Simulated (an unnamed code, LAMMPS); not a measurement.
# Amorphous poly(phenylene vinylene) with methane (capped chains of 2 units) at 250 K (138 atoms): cheaper and dearer calculations compared, part 4 of 4

One fixed geometry of amorphous poly(phenylene vinylene) with methane (capped chains of 2 units) at 250 K (138 atoms) is solved on a ladder of settings. A setting counts as converged where the r.m.s. difference of forces stays under 1 % of the r.m.s. force.

unnamed code; Kohn-Sham DFT, PBE+D3(BJ), PAW (set soft_2), plane waves.

The cell: 60 C and 78 H. The network of contacts between molecules at the start is that of the classical potential that made the cell. The density was typed from a rule of thumb and may lie off the real one at this temperature. Only the Γ point is sampled in the main run, in a cell whose shortest periodic width is 11 Å.

So far. Step 10 (Cutoff 250 eV): Forces differ from the reference by 184 meV/Å r.m.s., 22 % of their size, far over a tolerance of 1 %; the energy by +269 meV/atom, the pressure by +2.5 GPa and the gap by +0.012 eV. The setting is coarser than the default on purpose. Step 11 (Functional r2SCAN+D3(BJ) (500 eV)): Forces differ from the reference by 113 meV/Å r.m.s., 13 % of their size; the pressure by -1.6 GPa and the gap by +0.18 eV.

### 12. Another try, on a changed input

The input is spoilt on purpose; the run shows how that looks.

This step: Kohn-Sham DFT, PBE+D3(BJ), PAW (set soft_2), plane waves (unnamed code).

File input.yaml:

```yaml
crystal:
  lattice:
    - [7.909559, 0.0, 0.0]
    - [0.0, 7.909559, 0.0]
    - [0.0, 0.0, 7.909559]
  atoms:
    [... the 138 atom lines of step 3 ...]
kpoints:
  mp_grid: { grid: [1, 1, 1] }
hamiltonian:
  xc: pbe
  dispersion: d3bj
scf:
  occupations: { method: fixed }
  max_iter: 50
output:
  forces: true
```

Run with:

```bash
dft run input.yaml --threads 4 --pin off --max-ram 8192MiB --backend cpu --events-out ev --progress --plain --runs-dir out
```

Numbers of over 12 decimals in the logs are rounded to 6 here.

Output:

```text
[...]
Crystal: 138 atoms, lattice volume = 494.831 Å³
Basis set: ecut = 420 eV, 9771 PW (Γ), exchange–correlation on 108×108×108 points (8 copies of the dense FFT grid, shifted against one another)
Bands: 297, of which v1, the nominal top of the filled ones, is band 159 counted from 1 (158 counted from 0)
Symmetry: 1 space group operations
[...]
k-points: 1
[...]
SCF iter   1: F=—  HF=-15415.773210 eV  |F-HF|=—  |Δ(HF+E_count)|=         —  Δρ=6.09e-2  dr2=1.52e1  ethr=1.77e-3  ⟨swp⟩=5.0  Hψ=970  notcnv=0  defer=136
[...]
SCF iter   3: F=—  HF=-15410.582317 eV  |F-HF|=—  |Δ(HF+E_count)|=   4.47e-1  Δρ=5.33e-3  dr2=8.56e-2  ethr=6.98e-4  ⟨swp⟩=3.0  Hψ=329  notcnv=0  defer=43
automatic band count: iteration 3 solves 204 bands in place of 297: the levels show a gap, and the empty bands left out lie too high to hold charge; the band table lists the bands solved (type scf.n_extra_bands for more)
SCF iter   4: F=—  HF=-15410.602058 eV  |F-HF|=—  |Δ(HF+E_count)|=   1.97e-2  Δρ=1.06e-3  dr2=5.09e-3  ethr=2.69e-5  ⟨swp⟩=4.0  Hψ=375  notcnv=0  defer=43
[...]
SCF iter   8: F=-15410.605552 eV  HF=-15410.605552 eV  |F-HF|=1.61e-7  |Δ(HF+E_count)|=   1.52e-6  Δρ=6.50e-6  dr2=2.05e-7  ethr=1.56e-10  ⟨swp⟩=5.0  Hψ=700  notcnv=0
SCF 1 converged in 8 iterations: F = -15410.605552 eV  dr2 = 2.05e-7
[...]
SCF converged after 8 iterations
Free energy (F): -15410.605552 eV
[...]
Internal energy: -15410.605552 eV  (E = F + TS)
E sigma→0 (E₀):  -15410.605552 eV
Fermi energy:    8.611612 eV
[...]
--- Forces (eV/Å), atoms counted from 1 ---
  atom   1  C     14.50903790   -13.07238229   -15.01143312
  atom   2  C      8.60652869   -23.35338578    -2.09192418
  atom   3  C      0.62197722    21.20009364   -35.82228324
  atom   4  C    -11.13387609    30.08792749    -0.45277610
  atom   5  C    -11.75577132    16.00028190     4.40233701
  atom   6  C    -17.02159878   -17.81104635    38.39107902
  atom   7  C     17.39345725   -38.62926263    -6.93609421
  atom   8  C     19.16622928    22.84816739   -19.53642492
  atom   9  C    -18.68391552   -30.51231916    12.98998205
  atom  10  C     21.03826799    -0.55293223   -16.95230973
  atom  11  C    -43.48512783   -32.06127108   -10.10225526
  atom  12  C    -39.16445008    -5.24684590    -0.91234183
  atom  13  C    -16.31970412    10.10582062    16.10309342
  atom  14  C     37.00008835    29.78635616    19.79032039
[...]
atom 137  H     -2.97235030   -14.89506661   -31.56160314
  atom 138  H    -11.07555524    24.08629781    -0.09384418
  max |Σ_I F_I| component: 2.46e-4 eV/Å
```

Elapsed: 4.3 s, on 4 threads of Arm Neoverse V1, shared host; peak memory 0.65 GiB.

The SCF closed, but on a changed input, so its numbers are not taken as the system's.

The fault in the input: a lattice far too small (crystal.lattice = [[7.909559, 0.0, 0.0], [0.0, 7.909559, 0.0], [0.0, 0.0, 7.909559]]). The fix is to restore the lattice.

Against the plane-wave single point:

* r.m.s. difference of force components: 17660 meV/Å
* longest difference of force vectors: 50730 meV/Å
* force difference over r.m.s. force: 2098 %

### 13. Another setting: basis.ecutwfc = "36.7 Ry"

Changed here: basis.ecutwfc = "36.7 Ry".

File input.yaml:

```yaml
crystal:
  lattice:
    - [11.29937, 0.0, 0.0]
    - [0.0, 11.29937, 0.0]
    - [0.0, 0.0, 11.29937]
  atoms:
    [... the 138 atom lines of step 3 ...]
kpoints:
  mp_grid: { grid: [1, 1, 1] }
hamiltonian:
  xc: pbe
  dispersion: d3bj
scf:
  occupations: { method: fixed }
output:
  forces: true
  stress: true
  populations: intrinsic
  dos:
    method: { smearing: { sigma: 0.15 } }
    de: 0.1
    projected: { site_lists: { C: [C], H: [H] } }
  eigenvalues: true
basis:
  ecutwfc: "36.7 Ry"
```

Output:

```text
[...]
Crystal: 138 atoms, lattice volume = 1442.656 Å³
Basis set: ecut = 499.328938 eV, 36377 PW (Γ), exchange–correlation on 180×180×180 points (8 copies of the dense FFT grid, shifted against one another)
Bands: 297, of which v1, the nominal top of the filled ones, is band 159 counted from 1 (158 counted from 0)
Symmetry: 1 space group operations
[...]
k-points: 1
[...]
SCF iter   1: F=—  HF=-16308.665367 eV  |F-HF|=—  |Δ(HF+E_count)|=         —  Δρ=3.89e-3  dr2=2.89e-1  ethr=1.77e-3  ⟨swp⟩=5.0  Hψ=1017  notcnv=0  defer=135
[...]
SCF iter   8: F=—  HF=-16308.656913 eV  |F-HF|=—  |Δ(HF+E_count)|=   6.90e-8  Δρ=4.19e-6  dr2=2.93e-7  ethr=1.37e-9  ⟨swp⟩=2.0  Hψ=316  notcnv=0  defer=134
SCF iter   9: F=-16308.656914 eV  HF=-16308.656914 eV  |F-HF|=2.91e-8  |Δ(HF+E_count)|=   1.84e-7  Δρ=1.88e-6  dr2=7.75e-8  ethr=3.14e-11  ⟨swp⟩=18.0  Hψ=2354  notcnv=0
SCF 1 converged in 9 iterations: F = -16308.656914 eV  dr2 = 7.75e-8
[...]
SCF converged after 9 iterations
Free energy (F): -16308.656914 eV
[...]
Internal energy: -16308.656914 eV  (E = F + TS)
E sigma→0 (E₀):  -16308.656914 eV
Fermi energy:    0.001425 eV
[...]
Σ components = -16308.656914   (vs F -16308.656914, Δ=0.00e0)
--- Forces (eV/Å), atoms counted from 1 ---
  atom   1  C      0.21822977    -0.76234135     0.03720754
  atom   2  C     -0.82609504    -2.08813433     0.60719791
  atom   3  C      0.11315323     1.07006057     0.84576965
  atom   4  C     -0.16156106    -1.80750255     0.57811291
[...]
atom 138  H      0.04068058    -0.38484439     0.02170714
  max |Σ_I F_I| component: 5.30e-5 eV/Å
--- Stress (GPa, compression-positive) ---
        3.273865      -0.060400      -1.356999
       -0.060402       3.698400       1.898918
       -1.357001       1.898919       1.833772
  P = ⅓ Tr σ = 2.9353 GPa (29.353 kbar)
--- Band table (eV) ---
[...]
--- intrinsic populations: 138 sites ---
  site symbol       q [e]
     0      C      4.5189
     1      C      3.9776
     2      C      4.1859
[...]
137      H      0.8221
  spilling = -0.000000 (of n_electrons = 318.000000)
```

Run time: 22 s. Hardware: 4 threads; peak memory 1.9 GiB.

Forces differ from the reference by 3.9 meV/Å r.m.s., 0.47 % of their size, within a tolerance of 1 %; the energy by -2.3 meV/atom and the pressure by -0.020 GPa.

### 14. The ladder side by side

Each row is set against the plane-wave reference (Kohn-Sham DFT, PBE+D3(BJ), PAW (set soft_2), plane waves; r.m.s. force component 0.842 eV/Å). Energies are set beside the reference only for runs with its functional, potentials and electron count. The program adds a Pulay correction for the finite basis to its stress, so pressure follows the cutoff otherwise than in a code without one. Times are for 4 threads of Arm Neoverse V1, shared host. The reference's time includes ELF and grids, which some other runs skip.

| run | Δ force, r.m.s. (meV/Å) | share of r.m.s. force (%) | Δ energy (meV/atom) | Δ pressure (GPa) | Δ gap (eV) | cycles | time | host memory (GiB) |
| --- | --- | --- | --- | --- | --- | --- | --- | --- |
| reference | - | - | - | - | - | 9 | 18 s | 1.5 |
| dispersion off | 10.1 | 1.21 | - | 0.822 | 0 | 9 | 17 s | 1.5 |
| functional LDA (no dispersion) | 214 | 25.4 | - | -1.42 | -0.0608 | 10 | 18 s | 1.4 |
| support functions high | 4.93 | 0.585 | -3.33 | -0.0354 | -2.0e-4 | 16 | 4.6 min | 4.9 |
| k-mesh 2×2×2 | 2.58 | 0.306 | -0.022 | -0.0041 | -0.0044 | 9 | 2.7 min | 5.6 |
| support functions medium | 4.99 | 0.593 | -3.31 | -0.0328 | -2.0e-4 | 12 | 89 s | 2.0 |
| charge +1 (smearing 0.025 eV, spin polarised) | 113 | 13.5 | - | - | - | 23 | 59 s | 2.5 |
| cutoff 250 eV | 184 | 21.9 | 269 | 2.49 | 0.0117 | 9 | 10 s | 0.83 |
| functional r2SCAN+D3(BJ) (500 eV) | 113 | 13.4 | - | -1.57 | 0.181 | 9 | 54 s | 3.9 |
| basis.ecutwfc = "36.7 Ry" | 3.94 | 0.467 | -2.26 | -0.0201 | -1.0e-4 | 9 | 22 s | 1.9 |

### 15. The reference in detail

The comparisons rest on this run, so its electronic structure is set out here.

Neighbours are counted within 1.34 Å (H-C), 1.85 Å (C-C).

Length of the force by element and coordination:

| element | coordination | atoms | mean length of the force (eV/Å) | spread | least | most |
| --- | --- | --- | --- | --- | --- | --- |
| C | all | 60 | 1.73 | 0.909 | 0.314 | 4.92 |
| C | 3 | 48 | 1.75 | 0.982 | 0.314 | 4.92 |
| C | 4 | 12 | 1.62 | 0.510 | 0.789 | 2.22 |
| H | all | 78 | 0.799 | 0.437 | 0.119 | 2.08 |

Löwdin charges by element and coordination (they lack the spilled electrons, 0.030 e an atom on average):

| element | coordination | atoms | mean charge (e) | spread | least | most |
| --- | --- | --- | --- | --- | --- | --- |
| C | all | 60 | -0.179 | 0.205 | -0.661 | 0.0688 |
| C | 3 | 48 | -0.085 | 0.0778 | -0.152 | 0.0688 |
| C | 4 | 12 | -0.554 | 0.098 | -0.661 | -0.447 |
| H | all | 78 | 0.19 | 0.0115 | 0.165 | 0.213 |

Density of states as counts of states in windows of 1 eV (from the Fermi level), total and the larger projections:

| from (eV) | to (eV) | total | C p | H s | C s |
| --- | --- | --- | --- | --- | --- |
| -10 | -9 | 8.6 | 4.7 | 1.4 | 2.4 |
| -9 | -8 | 11.8 | 6.4 | 2.7 | 2.5 |
| -8 | -7 | 11.6 | 8.6 | 2.1 | 0.7 |
| -7 | -6 | 26.1 | 18.4 | 5.1 | 2.2 |
| -6 | -5 | 46.7 | 32.8 | 12.3 | 0.9 |
| -5 | -4 | 48.9 | 34.2 | 13.6 | 0.5 |
| -4 | -3 | 36.9 | 27.5 | 9.0 | 0.2 |
| -3 | -2 | 11.6 | 10.1 | 1.4 | 0.1 |
| -2 | -1 | 18.2 | 17.7 | 0.4 | 0.1 |
| -1 | 0 | 8.3 | 7.9 | 0.3 | 0.0 |
| 0 | 1 | 1.3 | 1.2 | 0.0 | 0.0 |
| 1 | 2 | 0.0 | 0.0 | 0.0 | 0.0 |
| 2 | 3 | 6.0 | 5.6 | 0.2 | 0.0 |
| 3 | 4 | 19.0 | 16.1 | 1.0 | 0.4 |
| 4 | 5 | 14.3 | 6.2 | 3.7 | 1.4 |

The curve was stored every 0.10 eV, coarse against its broadening of 0.08 eV, so these counts are rough.

With fixed occupations the program's Fermi level is the highest filled level; weight inside the gap is the broadening of levels at its edges.

Between -18 and -10 eV lie 88 more states.

The levels nearest the highest filled one (over half full), pooled over k-points and spins:

| level less the highest filled one (eV) | occupation |
| --- | --- |
| -1.12 | 2 |
| -0.976 | 2 |
| -0.934 | 2 |
| -0.432 | 2 |
| -0.248 | 2 |
| 0 | 2 |
| 2.48 | 0 |
| 2.59 | 0 |
| 2.74 | 0 |
| 3.20 | 0 |
| 3.32 | 0 |
| 3.38 | 0 |

Electrostatic potential energy in the bc plane at fractional x = 0.148, with atoms of C and H within 0.2 Å of it. With pseudopotentials it is smooth inside the atoms' cores, unlike the true potential.

Ten even steps from '0' (-44 eV) to '9' (5 eV), each cell a mean:
```
88645789999999999999999999999999
14100689999999973699999999999996
56412799999999985799999999999998
99852699999999999999999999999999
99974799999999999999999999879999
99999999999999999999999985468999
99999999999999999988887840028999
99999999999999888732455751037999
99999999999998535400167888765899
99999999999876313643689999988999
99999999888610267899999999999999
99999999634400289999999999999999
99999998645765799999999999999999
99999995278999999999999999988899
89999997589999999999999987776776
89999999999999999999877720267776
99999999999999999756655600068999
99999999999999998200578864589999
99999999999999998301689999999999
99999999999999999877899999999999
99999999999999999999999999999999
99999999999999999999999999999999
99999999999999999999999999999999
99988889999999999999999999999999
```
Columns run along b (11.3 Å; values clipped at the 3rd and 97th percentile), rows up along c (11.3 Å). Atoms in or near the plane, at fractional coordinates: C at (0.10, 0.92), H at (0.13, 0.83), H at (0.01, 0.92), C at (0.40, 0.53), C at (0.59, 0.64), C at (0.81, 0.71), H at (0.25, 0.42), C at (0.58, 0.25), C at (0.79, 0.31), H at (0.51, 0.91).

Valence density in the bc plane at fractional x = 0.148, with atoms of C and H within 0.2 Å of it. It is the smooth field of the valence electrons, not physical close to the nuclei.

Values in e/Å³, 13 rows by 16 columns, each cell a mean:
```
0.9 1.4 1.2 0.3 0.1 0.1 0.0 0.2 0.5 0.1 0.0 0.0 0.0 0.0 0.0 0.2
0.7 1.3 1.2 0.2 0.1 0.1 0.0 0.2 0.4 0.1 0.0 0.0 0.0 0.0 0.0 0.2
0.1 0.3 0.6 0.1 0.0 0.0 0.0 0.0 0.0 0.0 0.1 0.1 0.3 0.7 0.2 0.0
0.0 0.0 0.0 0.0 0.0 0.0 0.0 0.1 0.2 0.5 0.6 0.7 1.3 1.6 0.4 0.0
0.0 0.0 0.0 0.0 0.0 0.1 0.3 0.8 1.2 1.7 1.5 0.7 0.7 1.1 0.5 0.0
0.0 0.0 0.0 0.1 0.3 0.7 1.5 1.6 0.7 0.6 0.3 0.1 0.1 0.1 0.1 0.0
0.0 0.0 0.0 0.3 1.0 1.3 1.3 0.6 0.1 0.0 0.0 0.0 0.0 0.1 0.1 0.0
0.1 0.0 0.0 0.4 0.9 0.3 0.1 0.1 0.0 0.0 0.1 0.1 0.3 0.5 0.5 0.4
0.1 0.0 0.0 0.0 0.1 0.0 0.0 0.0 0.2 0.4 0.7 0.9 1.5 1.4 0.6 0.5
0.0 0.0 0.0 0.0 0.0 0.0 0.0 0.1 1.0 1.7 1.0 0.6 0.9 0.6 0.1 0.0
0.0 0.0 0.0 0.0 0.0 0.0 0.0 0.1 0.6 0.9 0.4 0.1 0.1 0.0 0.0 0.0
0.0 0.1 0.1 0.0 0.0 0.0 0.0 0.0 0.0 0.1 0.1 0.0 0.0 0.0 0.0 0.0
0.1 0.2 0.4 0.2 0.1 0.0 0.0 0.0 0.0 0.0 0.0 0.0 0.0 0.0 0.0 0.0
```
Columns run along b (11.3 Å), rows up along c (11.3 Å). Atoms in or near the plane, at fractional coordinates: C at (0.10, 0.92), H at (0.13, 0.83), H at (0.01, 0.92), C at (0.40, 0.53), C at (0.59, 0.64), C at (0.81, 0.71), H at (0.25, 0.42), C at (0.58, 0.25), C at (0.79, 0.31), H at (0.51, 0.91).

Mean Löwdin charges: C -0.18, H +0.19 e (they miss 1.3 % of the electrons, so they add up to more than the cell's charge). The largest share in the top eV of filled states is C p (96 % of the projected weight), and in the lowest eV of empty states C p (96 % of the projected weight).

### 16. Distances and neighbours

Bonds and neighbours are counted at the geometry of the runs.

Density 0.92 g/cm³, 10.45 Å³ an atom.

Pair distribution functions g(r), in bins of 0.1 Å:

| r (Å) | total | H-H | H-C | C-C |
| --- | --- | --- | --- | --- |
| 0.95 | 0.00 | 0.00 | 0.00 | 0.00 |
| 1.05 | 6.20 | 0.00 | 12.60 | 0.00 |
| 1.15 | 1.81 | 0.00 | 3.68 | 0.00 |
| 1.25 | 0.00 | 0.00 | 0.00 | 0.00 |
| 1.35 | 1.95 | 0.00 | 0.00 | 10.30 |
| 1.45 | 1.45 | 0.00 | 0.00 | 7.68 |
| 1.55 | 0.10 | 0.00 | 0.00 | 0.53 |
| 1.65 | 0.30 | 0.94 | 0.00 | 0.00 |
| 1.75 | 1.06 | 3.30 | 0.00 | 0.00 |
| 1.85 | 0.71 | 2.23 | 0.00 | 0.00 |
| 1.95 | 0.00 | 0.00 | 0.00 | 0.00 |
| 2.05 | 0.69 | 0.36 | 1.16 | 0.00 |
| 2.15 | 1.67 | 0.16 | 3.29 | 0.00 |
| 2.25 | 0.38 | 0.51 | 0.39 | 0.12 |
| 2.35 | 0.80 | 1.29 | 0.00 | 2.05 |
| 2.45 | 1.25 | 1.27 | 0.00 | 4.47 |
| 2.55 | 0.93 | 1.39 | 0.56 | 1.10 |
| 2.65 | 0.76 | 1.08 | 0.77 | 0.18 |
| 2.75 | 0.83 | 0.64 | 0.88 | 1.00 |
| 2.85 | 0.67 | 0.69 | 0.75 | 0.39 |
| 2.95 | 0.61 | 0.78 | 0.68 | 0.14 |
| 3.05 | 0.65 | 0.85 | 0.60 | 0.41 |
| 3.15 | 0.74 | 1.26 | 0.69 | 0.00 |
| 3.25 | 0.81 | 1.03 | 0.95 | 0.06 |
| 3.35 | 1.16 | 1.11 | 1.55 | 0.23 |
| 3.45 | 1.03 | 0.92 | 1.37 | 0.32 |
| 3.55 | 0.81 | 1.08 | 0.78 | 0.41 |
| 3.65 | 0.96 | 0.88 | 0.96 | 1.10 |
| 3.75 | 1.10 | 1.02 | 1.01 | 1.45 |
| 3.85 | 1.17 | 0.94 | 1.39 | 0.99 |
| 3.95 | 0.90 | 0.89 | 0.91 | 0.90 |
| 4.05 | 1.18 | 1.04 | 1.22 | 1.32 |
| 4.15 | 1.12 | 1.01 | 1.15 | 1.22 |
| 4.25 | 1.19 | 1.13 | 1.14 | 1.42 |
| 4.35 | 1.13 | 1.16 | 1.06 | 1.25 |
| 4.45 | 1.09 | 0.87 | 1.20 | 1.16 |
| 4.55 | 1.26 | 1.08 | 1.45 | 1.05 |
| 4.65 | 1.08 | 1.34 | 0.94 | 1.00 |
| 4.75 | 1.08 | 1.07 | 1.08 | 1.10 |
| 4.85 | 1.10 | 0.96 | 1.15 | 1.22 |
| 4.95 | 1.08 | 1.18 | 1.02 | 1.04 |
| 5.05 | 1.00 | 0.87 | 1.02 | 1.18 |
| 5.15 | 1.04 | 0.84 | 1.11 | 1.20 |
| 5.25 | 0.99 | 1.10 | 0.91 | 1.02 |

Bonds by pair of elements; cutoffs follow the first minimum of g(r), held within bounds set by covalent radii, and pairs that aren't listed don't count as bonded:

| pair A-B | cutoff (Å) | bonds | mean length (Å) | spread (Å) | shortest (Å) | B about A | A about B |
| --- | --- | --- | --- | --- | --- | --- | --- |
| H-C | 1.34 | 78 | 1.09 | 0.021 | 1.04 | 1 | 1.3 |
| C-C | 1.85 | 57 | 1.40 | 0.051 | 1.32 | 1.9 | 1.9 |

How many atoms have how many bonded neighbours:

| element | mean | 1 | 3 | 4 |
| --- | --- | --- | --- | --- |
| C | 3.2 | 0 | 48 | 12 |
| H | 1 | 78 | 0 | 0 |

Rings of the network by King's shortest-path rule, up to 12 atoms, one path for each pair of neighbours; H, halogens, alkali and alkaline-earth atoms are left out, and the last column divides by all other atoms, bonded or not:

| ring size (atoms) | rings | per network atom |
| --- | --- | --- |
| 6 | 6 | 0.1 |

With the cutoffs above, 80 % of C atoms have 3 and all H atoms have 1 bonded neighbour. All rings counted have 6 atoms.

A closer look about C11, which bears the longest force: 14 atoms, nearest first, numbered in the order of the input, with positions taken from that point.

| atom | x | y | z | distance (Å) | bonds | Löwdin charge (e) | Fx | Fy | Fz (eV/Å) |
| --- | --- | --- | --- | --- | --- | --- | --- | --- | --- |
| C11 | 0.00 | 0.00 | 0.00 | 0.00 | 3 | -0.11 | -4.86 | -0.72 | -0.12 |
| H28 | -0.64 | -0.71 | -0.58 | 1.12 | 1 | 0.17 | 0.36 | 0.21 | 0.58 |
| C10 | 1.26 | 0.16 | -0.37 | 1.32 | 3 | 0.04 | 2.56 | 0.10 | 0.32 |
| C12 | -0.61 | 0.82 | 0.94 | 1.39 | 3 | -0.13 | 0.08 | -0.72 | 0.00 |
| H29 | -1.63 | 0.69 | 1.27 | 2.18 | 1 | 0.19 | -0.66 | -0.26 | -0.18 |
| C15 | 2.00 | 1.10 | 0.35 | 2.31 | 3 | -0.12 | 1.52 | 0.64 | -0.24 |
| C9 | 1.86 | -0.74 | -1.29 | 2.39 | 3 | -0.13 | -0.07 | -0.24 | -0.48 |
| C13 | 0.15 | 1.72 | 1.65 | 2.39 | 3 | 0.05 | -1.98 | 0.29 | 1.40 |
| H27 | 1.52 | -1.77 | -1.30 | 2.67 | 1 | 0.18 | -0.14 | -0.21 | -0.10 |
| C14 | 1.45 | 1.84 | 1.37 | 2.71 | 3 | -0.11 | 3.07 | 0.99 | 0.12 |
| H59 | 0.37 | -3.06 | -0.23 | 3.09 | 1 | 0.18 | -0.30 | 0.21 | -0.09 |
| H128 | -1.99 | -1.60 | -2.01 | 3.25 | 1 | 0.19 | -0.16 | -0.50 | -0.50 |
| H31 | 3.06 | 1.22 | 0.13 | 3.30 | 1 | 0.18 | -0.05 | -0.14 | 0.04 |
| H62 | 1.88 | -2.31 | 1.48 | 3.32 | 1 | 0.19 | -0.54 | -0.14 | -0.08 |

The column of bonds counts only the pairs H-C within 1.34 Å, C-C within 1.85 Å; other neighbours, such as metal atoms beside each other in a compound, aren't counted, and periodic images can show an atom twice.

### 17. Results

```json
{
  "free energy per atom": "-118.1764 eV/atom",
  "pressure": "2.955 GPa",
  "r.m.s. force component": "0.842 eV/Å",
  "gap (highest filled to lowest empty level)": "2.48 eV",
  "wall time of the 11 DFT runs": "12 min"
}
```

**Reading.** Tightening the reference moves its forces by 0.47 % with a cutoff of 499.329 eV and 0.31 % with the k-mesh 2×2×2, within the tolerance. Of the other numerical variants, support functions high (0.59 %) and support functions medium (0.59 %) stay within 1 % of the reference; cutoff 250 eV (22 %) lies over 1 %. Among the changes of functional, dispersion, potentials or spin set against this reference, functional LDA (no dispersion) moves the forces most, by 214 meV/Å r.m.s. (25 %). At 138 atoms the fastest of the runs at a preset level, support functions medium, takes roughly 4.9 times the time of plane waves (whose run also made extra analyses, so the like-for-like ratio is larger), in 12 SCF cycles against 9. Differences between support functions and plane waves include what basis error the plane-wave run still has.

In the run with charge +1 (smearing 0.025 eV, spin polarised): the moment of 0.82 μB falls short of a whole electron because smearing spreads the odd electron over both spins. In the reference run: filled and empty levels are parted by 2.48 eV (at Γ alone); a semilocal functional tends to put such gaps too low. It is the spacing of short capped chains, not of the long polymer. In a disordered cell it changes from sample to sample, and tail or defect levels can set it. With the cutoffs above, 80 % of C atoms have 3 and all H atoms have 1 bonded neighbour.

What to keep in mind: In the spin-polarised runs the search for a state of lower energy was switched off. The force components of 0.84 eV/Å r.m.s. reflect the temperature of the frame as well as the gap between the generating potential and DFT, above all in bond lengths inside molecules. The pressure of 3.0 GPa is that of one thermal frame, in which the classical model's bond lengths enter as well as the volume, without the kinetic term and with the strain of bonds inside molecules. Charged cells carry a uniform neutralising background, with no correction for images.

[Logs are printed without paths, hosts, clocks, repeated set-up lines and the standing remarks that a program may print on its own settings, such as how far it seeks lower states.]

[Hosts, paths, dates, database ids (printed as entryN), source tags and the programs' standing remarks are cut or masked in the printed files.]
